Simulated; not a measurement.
Records of electronic-structure calculations.

### Lattice dynamics of (BP)2(AlN)1 [001] superlattice, started as zinc blende

The structure is orthorhombic, space group Imm2 (No. 44). Conventional cell: a = 3.099 Å, b = 3.224 Å, c = 13.799 Å, α = 90.00°, β = 90.00°, γ = 90.00°. Nearest to Al lie 2 N at 1.89 Å and 2 P at 2.31 Å. Nearest to B lie 2 N at 1.76 Å and 2 P at 1.96 Å. B has 4 P at 1.93 to 1.94 Å nearest. N has 2 B at 1.76 Å and 2 Al at 1.89 Å nearest. Nearest to P lie 4 B at 1.93 to 1.96 Å. Nearest to P lie 2 B at 1.94 Å and 2 Al at 2.31 Å. Farther neighbours and most contacts between anions are not listed.

```xyz
6
Lattice="2.2797 2.2797 0.0000 -2.1910 2.1910 0.0000 2.2354 0.0444 6.8993" Properties=species:S:1:pos:R:3 pbc="T T T"
Al    2.2797    2.2797    4.9670
B     0.0000    0.0000   -0.1058
B     0.0444    2.2354    2.1671
N     1.1399    1.1399    5.9566
P     1.1399    1.1399    1.0153
P     1.1842    3.3752    3.2481
```

* method: DFT PBEsol, scalar-relativistic, plane waves, PAW
* program: unnamed code
* settings of one run: cutoff 420 eV, 12×12×12 k-mesh, Methfessel-Paxton occupations, smearing width 0.2 eV
* cost: 4 runs, 3.7 min in all on 8 threads of Intel Xeon Platinum 8488C (Sapphire Rapids), shared host (the runs of this entry)
* notes: The structure was built from a prototype and need not be the compound’s stable phase. The program’s warnings: symmetry narrowed by fft grid. With no gap, or one that is small against the smearing, the frequencies hang on the k mesh and the smearing, most of all near Kohn anomalies. The starting cell was built on a prototype and not taken from a measurement, so the phase need not exist. These are harmonic frequencies at zero temperature: anharmonic shifts, linewidths and thermal expansion are left out.
* space group after relaxation (within 0.01 Å): Imm2
* volume per atom: 11.5 Å³
* electronic character: no gap on this mesh
* highest optical mode at the zone centre (no LO-TO term): 807 cm⁻¹
* lowest optical zone-centre mode: -179 cm⁻¹
* imaginary modes at Γ (the only wavevector solved): yes

A zone-centre mode is imaginary (179.3i cm⁻¹), so this structure is not a minimum of the energy. The optical modes at Γ span -179 to 807 cm⁻¹ (negative means imaginary).

[Logs are printed without paths, hosts, clocks, repeated set-up lines and the standing remarks that a program may print on its own settings, such as how far it seeks lower states.]

[Hosts, paths, dates, database ids (printed as entryN), source tags and the programs' standing remarks are cut or masked in the printed files.]
